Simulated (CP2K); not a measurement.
**NEXAFS of indole from linear-response TDDFT**

Aim: the absorption lines of gas-phase indole (N K edge), atom by atom, and how they depend on functional, basis and the core-level correction.

Calculated with CP2K 2026.2; linear-response TDDFT with core-valence separation, all-electron GAPW.

## 1. The starting structure

Bond lengths: C1–C2 1.393 Å, C2–C3 1.398 Å, C3–C4 1.400 Å, C4–N5 1.377 Å, N5–C6 1.370 Å, C6–C7 1.376 Å, C4–C8 1.395 Å, C7–C8 1.422 Å, C1–C9 1.400 Å, C8–C9 1.408 Å, C1–H10 1.087 Å, C2–H11 1.088 Å, C3–H12 1.085 Å, N5–H13 1.010 Å. Angles: C1–C2–C3 121.1°, C1–C2–H11 119.5°, C3–C2–H11 119.4°, C2–C1–C9 120.7°, C2–C1–H10 119.8°, C9–C1–H10 119.5°, C2–C3–C4 117.5°, C2–C3–H12 120.8°, C4–C3–H12 121.6°, C3–C4–N5 130.3°, C3–C4–C8 122.7°, N5–C4–C8 107.1°, C4–N5–C6 110.2°, C4–N5–H13 124.5°.

## 2. Geometry

The start structure is a rough guess, built from the bonding pattern.

File run.inp:

```
&GLOBAL
  PROJECT mol
  RUN_TYPE GEO_OPT
  PRINT_LEVEL LOW
  PREFERRED_DIAG_LIBRARY SCALAPACK
&END GLOBAL
&MOTION
  &GEO_OPT
    OPTIMIZER BFGS
    MAX_ITER 60
    MAX_FORCE 6.0E-4
    MAX_DR 6.0E-3
    RMS_DR 3.0E-3
  &END GEO_OPT
&END MOTION
&FORCE_EVAL
  &DFT
    BASIS_SET_FILE_NAME BASIS_MOLOPT_UZH
    POTENTIAL_FILE_NAME POTENTIAL_UZH
    CHARGE 0
    &MGRID
      CUTOFF 320
      REL_CUTOFF 40
    &END MGRID
    &SCF
      EPS_SCF 1.0E-6
      MAX_SCF 60
    &END SCF
    &XC
      &XC_FUNCTIONAL PBE
      &END XC_FUNCTIONAL
    &END XC
  &END DFT
  &SUBSYS
    &CELL
      ABC 14 14 14
      PERIODIC XYZ
    &END CELL
    &TOPOLOGY
      &CENTER_COORDINATES
      &END CENTER_COORDINATES
    &END TOPOLOGY
    &COORD
      C    -2.153800   -0.512700   -0.016000
      C    -2.021000    0.858500    0.193200
      C    -0.760300    1.460900    0.249600
      C     0.359000    0.635800    0.088200
      N     1.700700    0.944400    0.096600
      C     2.448400   -0.186200   -0.101300
      C     1.580600   -1.245300   -0.240400
      C     0.256400   -0.739600   -0.122600
      C    -1.023900   -1.323500   -0.175500
      H    -3.144000   -0.959800   -0.056300
      H    -2.911600    1.471000    0.314800
      H    -0.660900    2.528800    0.412700
      H     2.072900    1.874200    0.230100
      H     3.528700   -0.139800   -0.126000
      H     1.864200   -2.275600   -0.409000
      H    -1.135300   -2.391200   -0.338200
    &END COORD
    &KIND C
      BASIS_SET TZV2P-MOLOPT-PBE-GTH-q4
      POTENTIAL GTH-PBE-q4
    &END KIND
    &KIND N
      BASIS_SET TZV2P-MOLOPT-PBE-GTH-q5
      POTENTIAL GTH-PBE-q5
    &END KIND
    &KIND H
      BASIS_SET TZV2P-MOLOPT-PBE-GTH-q1
      POTENTIAL GTH-PBE-q1
    &END KIND
  &END SUBSYS
&END FORCE_EVAL
```

Command:

```bash
$ OMP_NUM_THREADS=2 cp2k.psmp -i run.inp -o run.out
```

Numbers of over 12 decimals in the logs are rounded to 6 here.

Log:

```text
 [... set-up and first SCF ...]
    19 DIIS/Diag.  0.65E-06    2.2     0.00000059       -59.6043537935 -5.33E-13
  *** SCF run converged in    19 steps ***
  Electronic density on regular grids:        -43.9999999999        0.0000000001
  Core density on regular grids:               43.9999999967       -0.0000000033
  Total charge density on r-space grids:       -0.0000000032
  Total charge density g-space grids:          -0.0000000032
  Overlap energy of the core charge distribution:               4.073e-06
[...]
Total charge density on r-space grids:       -0.0000000032
  Total charge density g-space grids:          -0.0000000032
  Overlap energy of the core charge distribution:               3.693e-06
  Self energy of the core charge distribution:               -141.345367
  Core Hamiltonian energy:                                     44.214402
  Hartree energy:                                              56.496302
  Exchange-correlation energy:                                -18.971540
  Total energy:                                               -59.606199
 ENERGY| Total FORCE_EVAL ( QS ) energy [hartree]            -59.606199
```

Wall time 3 min (2 threads of Intel Xeon 6975P-C (Granite Rapids), shared host); peak memory 1.6 GiB.

The optimisation converged. Bond lengths (Å): C1–C2 1.413, C1–C9 1.391, C2–C3 1.393, C3–C4 1.400, C4–N5 1.382, C4–C8 1.427, N5–C6 1.386, C6–C7 1.376, C7–C8 1.436, C8–C9 1.408, C–H 1.084 to 1.091, N–H 1.012.

## 3. N K edge, PBEh(45%), aug-cc-pVDZ

One atom of each bonding pattern is excited: N5 (bonded to 2 C and H).

File run.inp:

```
&GLOBAL
  PROJECT mol
  RUN_TYPE ENERGY
  PRINT_LEVEL LOW
  PREFERRED_DIAG_LIBRARY SCALAPACK
&END GLOBAL
&FORCE_EVAL
  &DFT
    BASIS_SET_FILE_NAME EMSL_BASIS_SETS
    POTENTIAL_FILE_NAME POTENTIAL
    AUTO_BASIS RI_XAS MEDIUM
    CHARGE 0
    &MGRID
      CUTOFF 300
      REL_CUTOFF 50
      NGRIDS 5
    &END MGRID
    &QS
      METHOD GAPW
    &END QS
    &POISSON
      PERIODIC NONE
      PSOLVER WAVELET
    &END POISSON
    &SCF
      SCF_GUESS ATOMIC
      EPS_SCF 1.0E-07
      MAX_SCF 60
    &END SCF
    &XC
      &XC_FUNCTIONAL
        &HYB_GGA_XC_PBEH
          _BETA 0.45
        &END HYB_GGA_XC_PBEH
      &END XC_FUNCTIONAL
      &HF
        FRACTION 0.45
        &MEMORY
          MAX_MEMORY 6000
        &END MEMORY
      &END HF
    &END XC
    &XAS_TDP
      &DONOR_STATES
        DEFINE_EXCITED BY_INDEX
        ATOM_LIST 5
        STATE_TYPES 1s
        N_SEARCH 9
        LOCALIZE
      &END DONOR_STATES
      TAMM_DANCOFF T
      N_EXCITED 30
      GRID N 150 200
      &KERNEL
        RI_REGION 3
        &XC_FUNCTIONAL
          &HYB_GGA_XC_PBEH
            _BETA 0.45
          &END HYB_GGA_XC_PBEH
        &END XC_FUNCTIONAL
        &EXACT_EXCHANGE
          FRACTION 0.45
        &END EXACT_EXCHANGE
      &END KERNEL
    &END XAS_TDP
    &LOCALIZE
    &END LOCALIZE
  &END DFT
  &SUBSYS
    &CELL
      ABC 15 15 15
      PERIODIC NONE
    &END CELL
    &TOPOLOGY
      &CENTER_COORDINATES
      &END CENTER_COORDINATES
    &END TOPOLOGY
    &COORD
      C    -2.149052   -0.523338   -0.016128
      C    -2.019461    0.867352    0.195365
      C    -0.767242    1.474758    0.252557
      C     0.354269    0.653708    0.088881
      N     1.701158    0.963677    0.094105
      C     2.442773   -0.190317   -0.103061
      C     1.589064   -1.260830   -0.243385
      C     0.250829   -0.753763   -0.124380
      C    -1.030602   -1.335491   -0.176257
      H    -3.145572   -0.962876   -0.055699
      H    -2.914789    1.476724    0.317098
      H    -0.667385    2.548304    0.416346
      H     2.087848    1.888541    0.232478
      H     3.526248   -0.148126   -0.127542
      H     1.885070   -2.290576   -0.410838
      H    -1.143157   -2.407748   -0.339538
    &END COORD
    &KIND C
      BASIS_SET aug-cc-pVDZ
      POTENTIAL ALL
    &END KIND
    &KIND N
      BASIS_SET aug-cc-pVDZ
      POTENTIAL ALL
    &END KIND
    &KIND H
      BASIS_SET aug-cc-pVDZ
      POTENTIAL ALL
    &END KIND
  &END SUBSYS
&END FORCE_EVAL
```

Log:

```text
[banner, memory and clock lines left out]
 [... set-up lines ...]
 [... banner ...]
 TOTAL NUMBERS AND MAXIMUM NUMBERS
  Total number of            - Atomic kinds:                                   3
                             - Atoms:                                         16
                             - Shell sets:                                   107
                             - Shells:                                       116
                             - Primitive Cartesian functions:                202
                             - Cartesian basis functions:                    288
                             - Spherical basis functions:                    270
  Maximum angular momentum of the orbital basis functions:                     2
 SCF PARAMETERS         Density guess:                                    ATOMIC
                        max_scf:                                              60
                        max_scf_history:                                       0
                        max_diis:                                              4
                        eps_scf:                                        1.00E-07
                        eps_scf_history:                                0.00E+00
                        eps_diis:                                       1.00E-01
                        eps_eigval:                                     1.00E-05
                        level_shift [a.u.]:                             0.000000
                        Mixing method:                           DIRECT_P_MIXING
                        No outer SCF
 Extrapolation method: initial_guess
 Number of electrons:                                                         62
 Number of occupied orbitals:                                                 31
 Number of molecular orbitals:                                                31
 Number of orbital functions:                                                270
 Number of independent orbital functions:                                    270
 SCF WAVEFUNCTION OPTIMIZATION
  Step     Update method      Time    Convergence         Total energy    Change
     1 P_Mix/Diag. 0.40E+00   34.4     7.90153659      -366.7082549812 -3.67E+02
     2 P_Mix/Diag. 0.40E+00    6.3     4.64502385      -365.0600138279  1.65E+00
     3 P_Mix/Diag. 0.40E+00    6.0     2.79366874      -364.2906929060  7.69E-01
     4 P_Mix/Diag. 0.40E+00    6.0     1.67993203      -363.9130704587  3.78E-01
     5 P_Mix/Diag. 0.40E+00    5.9     1.01001818      -363.7176833482  1.95E-01
     6 P_Mix/Diag. 0.40E+00    5.8     0.60567567      -363.6120003958  1.06E-01
     7 P_Mix/Diag. 0.40E+00    5.8     0.36195653      -363.5528776008  5.91E-02
     8 P_Mix/Diag. 0.40E+00    5.9     0.21544997      -363.5190016410  3.39E-02
     9 P_Mix/Diag. 0.40E+00    5.8     0.12847556      -363.4992745883  1.97E-02
    10 P_Mix/Diag. 0.40E+00    5.9     0.07837661      -363.4876639508  1.16E-02
    11 DIIS/Diag.  0.51E-03    6.0     0.04889336      -363.4807832080  6.88E-03
    12 DIIS/Diag.  0.16E-04    5.9     0.00007652      -363.4705962049  1.02E-02
    13 DIIS/Diag.  0.77E-05    6.0     0.00004727      -363.4705962079 -3.05E-09
    14 DIIS/Diag.  0.47E-05    6.1     0.00004122      -363.4705962082 -2.45E-10
    15 DIIS/Diag.  0.12E-05    5.9     0.00001038      -363.4705962083 -8.88E-11
    16 DIIS/Diag.  0.38E-06    6.0     0.00000140      -363.4705962083 -8.19E-12
    17 DIIS/Diag.  0.40E-06    5.9     0.00000057      -363.4705962083 -9.66E-13
    18 DIIS/Diag.  0.12E-06    5.8     0.00000036      -363.4705962083  2.84E-13
    19 DIIS/Diag.  0.27E-07    6.0     0.00000004      -363.4705962083 -1.19E-12
  *** SCF run converged in    19 steps ***
  Electronic density on regular grids:        -45.2134215892       16.7865784108
  Core density on regular grids:               62.0000000000       -0.0000000000
  Hard and soft densities (Lebedev):         -398.7477976280     -381.9612186325
  Total Rho_soft + Rho1_hard - Rho1_soft      -62.0000005847
  Total charge density (r-space):              -0.0000005847
  Total Rho_soft + Rho0_soft (g-space):        -0.0000006720
  Overlap energy of the core charge distribution:               1.44823e-05
  Self energy of the core charge distribution:               -290.574867
  Core Hamiltonian energy:                                    -62.698348
  Hartree energy:                                             115.649634
  Exchange-correlation energy:                                -11.673590
  Hartree-Fock Exchange energy:                               -22.755866
  GAPW| Exc from hard and soft atomic rho1:                   -18.119428
  GAPW| local Eh = 1 center integrals:                        -73.298146
  Total energy:                                              -363.470596
  !===========================================================================!
  !                              XAS TDP                                      !
  !    Starting TDDFPT driven X-rays absorption spectroscopy calculations     !
  !===========================================================================!
  # Create and initialize the XAS_TDP environment
 LOCALIZE| The spread relative to a set of orbitals is computed
 LOCALIZE| Orbitals to be localized: Those with index between          1 and        9
 LOCALIZE| Spread defined by the Berry phase operator
 LOCALIZE| Optimal unitary transformation generated by Jacobi algorithm
  XAS_TDP| Reference calculation: Restricted Closed-Shell Kohn-Sham
  XAS_TDP| Tamm-Dancoff Approximation (TDA): On
  XAS_TDP| Transition Dipole Representation: VELOCITY
  XAS_TDP| EPS_PGF_XAS: 1.0E-05 (= EPS_PGF_ORB)
  XAS_TDP| EPS_FILTER: 1.0E-10
  XAS_TDP| Radial Grid(s) Info: Kind,  na,  nr
                                   N, 150, 200
  XAS_TDP| RI Region's Radius:  3.00 Ang
  XAS_TDP| XC Kernel Functional(s) used for the kernel:
 [... set-up lines ...]
  XAS_TDP| Exact Exchange Kernel: Yes
  EXACT_EXCHANGE| Scale: 0.450
  EXACT_EXCHANGE| Potential : Coulomb
  EXACT_EXCHANGE| EPS_SCREENING: 1.0E-08
  XAS_TDP| Overlap matrix occupation:  1.00
  # Localizing core orbitals for better identification
    Spread Functional     sum_in -w_i ln(|z_in|^2)    sum_in w_i(1-|z_in|^2)
                          sum_in w_i(1-|z_in|^2)/n
    Initial Spread (Berry) :                 3.2113555548        3.1679097525
                                             0.3519899725
    Localization by iterative Jacobi rotation
    Localization  for spin   1 converged in      3 iterations
    Spread Functional     sum_in -w_i ln(|z_in|^2)    sum_in w_i(1-|z_in|^2)
                          sum_in w_i(1-|z_in|^2)/n
    Total Spread (Berry) :                   0.8585854348        0.8579095310
                                             0.0953232812
  # Diagonalize localized MOs wrt the KS matrix in the subspace of each excited
    atom for better donor state identification.
  # Assign the relevant subset of the    9  lowest energy MOs to excited atoms
                    Associated    Associated        Distance to   MO spread (Ang^2)
  Spin  MO index    atom index     atom kind    MO center (Ang)   -w_i ln(|z_ij|^2)
     1         1             5             N          1.105E-05           1.986E-02
  # Integrating the xc kernel on the atomic grids ...
      Excited atom, natoms in RI_REGION:
                 5                    9
  # Computing the RI 3-center Coulomb integrals ...
  # Computing the RI 3-center Exchange integrals for batch    1(/   1) of 1 atoms of kind: N
  # Start of calculations for donor state of type 1s for atom   5 of kind N
    The following localized MO(s) have been associated with the donor state(s)
    based on the overlap with the components of a minimal STO basis:
                                             Spin   MO index     overlap(sum)
                                                1          1          0.98971
    The next best overlap for spin 1 is 0.00000 for MO with index    1
    Mulliken population analysis retricted to the associated MO(s) yields:
                                                  Spin  MO index     charge
                                                     1         1      0.989
    Calculations done:
    First singlet XAS excitation energy (eV):                398.360364
  !===========================================================================!
  !     End of TDDFPT driven X-rays absorption spectroscopy calculations      !
  !===========================================================================!
 ENERGY| Total FORCE_EVAL ( QS ) energy [hartree]           -363.470596
```

Elapsed: 2.5 min, on 2 threads; peak memory 4.2 GiB; 4.5 min of CPU time.

270 basis functions. The leading line of an atom is its first one with 35 % of the strongest within 2.5 eV of its lowest line over the strength cut. The first lines with a strength over 0.0015, states within 0.01 eV together:

| atom | energy (eV) | states | strength, one atom |
| --- | --- | --- | --- |
| N5 (bonded to 2 C and H) | 398.36 | 1 | 0.0262 |
|  | 399.01 | 1 | 0.0147 |
|  | 399.88 | 1 | 0.0030 |
|  | 400.91 | 1 | 0.0016 |
|  | 401.50 | 1 | 0.0029 |
|  | 401.61 | 1 | 0.0023 |
|  | 402.00 | 1 | 0.0018 |

On this uncorrected scale the thresholds (GW2X ionisation energy less its shift, from the run below) lie at N5 401.7 eV; lines above them are discretised continuum.

Broadened with Gaussians of full width 0.5 eV, alike atoms added (oscillator strength per eV; rows of zeros left out):

| E (eV) | sum |
| --- | --- |
| 397.75 | 0.001 |
| 398.00 | 0.012 |
| 398.25 | 0.043 |
| 398.50 | 0.041 |
| 398.75 | 0.022 |
| 399.00 | 0.028 |
| 399.25 | 0.015 |
| 399.50 | 0.003 |
| 399.75 | 0.005 |
| 400.00 | 0.005 |
| 400.25 | 0.001 |
| 400.50 | 0.001 |
| 400.75 | 0.004 |
| 401.00 | 0.004 |
| 401.25 | 0.006 |
| 401.50 | 0.012 |
| 401.75 | 0.010 |
| 402.00 | 0.008 |
| 402.25 | 0.015 |
| 402.50 | 0.034 |
| 402.75 | 0.036 |
| 403.00 | 0.019 |
| 403.25 | 0.015 |
| 403.50 | 0.016 |
| 403.75 | 0.024 |
| 404.00 | 0.040 |
| 404.25 | 0.038 |
| 404.50 | 0.019 |

## 4. GW2X correction, N K edge

Changed: GW2X switched on. The orbitals of the earlier run with this functional and basis are copied in, so most of the SCF is skipped.

Changes to run.inp since step 3:

```diff
@@ -25,3 +25,3 @@
     &SCF
-      SCF_GUESS ATOMIC
+      SCF_GUESS RESTART
       EPS_SCF 1.0E-07
@@ -64,2 +64,4 @@
       &END KERNEL
+      &GW2X
+      &END GW2X
     &END XAS_TDP
```

Log:

```text
 [... SCF ...]
 Total energy:                                              -363.470596
 [...]
  # Start of calculations for donor state of type 1s for atom   5 of kind N
    The following localized MO(s) have been associated with the donor state(s)
    based on the overlap with the components of a minimal STO basis:
                                             Spin   MO index     overlap(sum)
                                                1          1          0.98971
    The next best overlap for spin 1 is 0.00000 for MO with index    1
    Mulliken population analysis retricted to the associated MO(s) yields:
                                                  Spin  MO index     charge
                                                     1         1      0.989
    - GW2X correction for donor MO with spin  1 and MO index    1:
                             iteration                convergence (eV)
                                     1                       14.142663
                                     2                        3.844642
                                     3                        0.094296
                                     4                        0.000047
      Final GW2X shift for this donor MO (eV):   4.682255
    Calculations done:
    First singlet XAS excitation energy (eV):                403.042619
    Ionization potentials for XPS (GW2X):                    406.424346
  !===========================================================================!
  !     End of TDDFPT driven X-rays absorption spectroscopy calculations      !
  !===========================================================================!
 ENERGY| Total FORCE_EVAL ( QS ) energy [hartree]           -361.490303
```

Run time: 48 s. Hardware: 2 threads; peak memory 4.4 GiB; 87 s of CPU time.

The closing ENERGY line (-361.490 Ha) differs from the SCF total energy (-363.471 Ha); it is printed after the GW2X step and isn't used here.

Against PBEh(45%) in aug-cc-pVDZ, the leading line moves by +4.68 eV, to 403.04 eV.

| atom | GW2X shift (eV) | core ionisation energy (eV) | leading line (eV) | term value (eV) |
| --- | --- | --- | --- | --- |
| N5 | 4.68 | 406.42 | 403.04 | 3.38 |

## 5. Another basis, N K edge

Changed: basis from aug-cc-pVDZ to pc-1.

Changes to run.inp since step 3:

```diff
@@ -96,3 +96,3 @@
     &KIND C
-      BASIS_SET aug-cc-pVDZ
+      BASIS_SET pc-1
       POTENTIAL ALL
@@ -100,3 +100,3 @@
     &KIND N
-      BASIS_SET aug-cc-pVDZ
+      BASIS_SET pc-1
       POTENTIAL ALL
@@ -104,3 +104,3 @@
     &KIND H
-      BASIS_SET aug-cc-pVDZ
+      BASIS_SET pc-1
       POTENTIAL ALL
```

Log:

```text
 [... SCF ...]
 Total energy:                                              -363.345257
 [...]
  # Start of calculations for donor state of type 1s for atom   5 of kind N
    The following localized MO(s) have been associated with the donor state(s)
    based on the overlap with the components of a minimal STO basis:
                                             Spin   MO index     overlap(sum)
                                                1          1          0.99762
    The next best overlap for spin 1 is 0.00000 for MO with index    1
    Mulliken population analysis retricted to the associated MO(s) yields:
                                                  Spin  MO index     charge
                                                     1         1      0.998
    Calculations done:
    First singlet XAS excitation energy (eV):                397.886036
  !===========================================================================!
  !     End of TDDFPT driven X-rays absorption spectroscopy calculations      !
  !===========================================================================!
 ENERGY| Total FORCE_EVAL ( QS ) energy [hartree]           -363.345257
```

It took 81 s on 2 threads; peak memory 1.9 GiB.

Against PBEh(45%) in aug-cc-pVDZ, the leading line moves by -0.47 eV, to 397.89 eV. The next line of N5 over the strength cut lies 1.12 eV higher, against 0.65.

| atom | energy (eV) | states | strength, one atom |
| --- | --- | --- | --- |
| N5 (bonded to 2 C and H) | 397.89 | 1 | 0.0271 |
|  | 399.01 | 1 | 0.0213 |
|  | 399.48 | 1 | 0.0036 |
|  | 401.78 | 1 | 0.0090 |

[end of part 1 of 2]

[Banner, clock and machine lines of the logs are left out without a mark of their own.]

[Logs are printed without paths, hosts, clocks, repeated set-up lines and the standing remarks that a program may print on its own settings, such as how far it seeks lower states.]

[Hosts, paths, dates, database ids (printed as entryN), source tags and the programs' standing remarks are cut or masked in the printed files.]
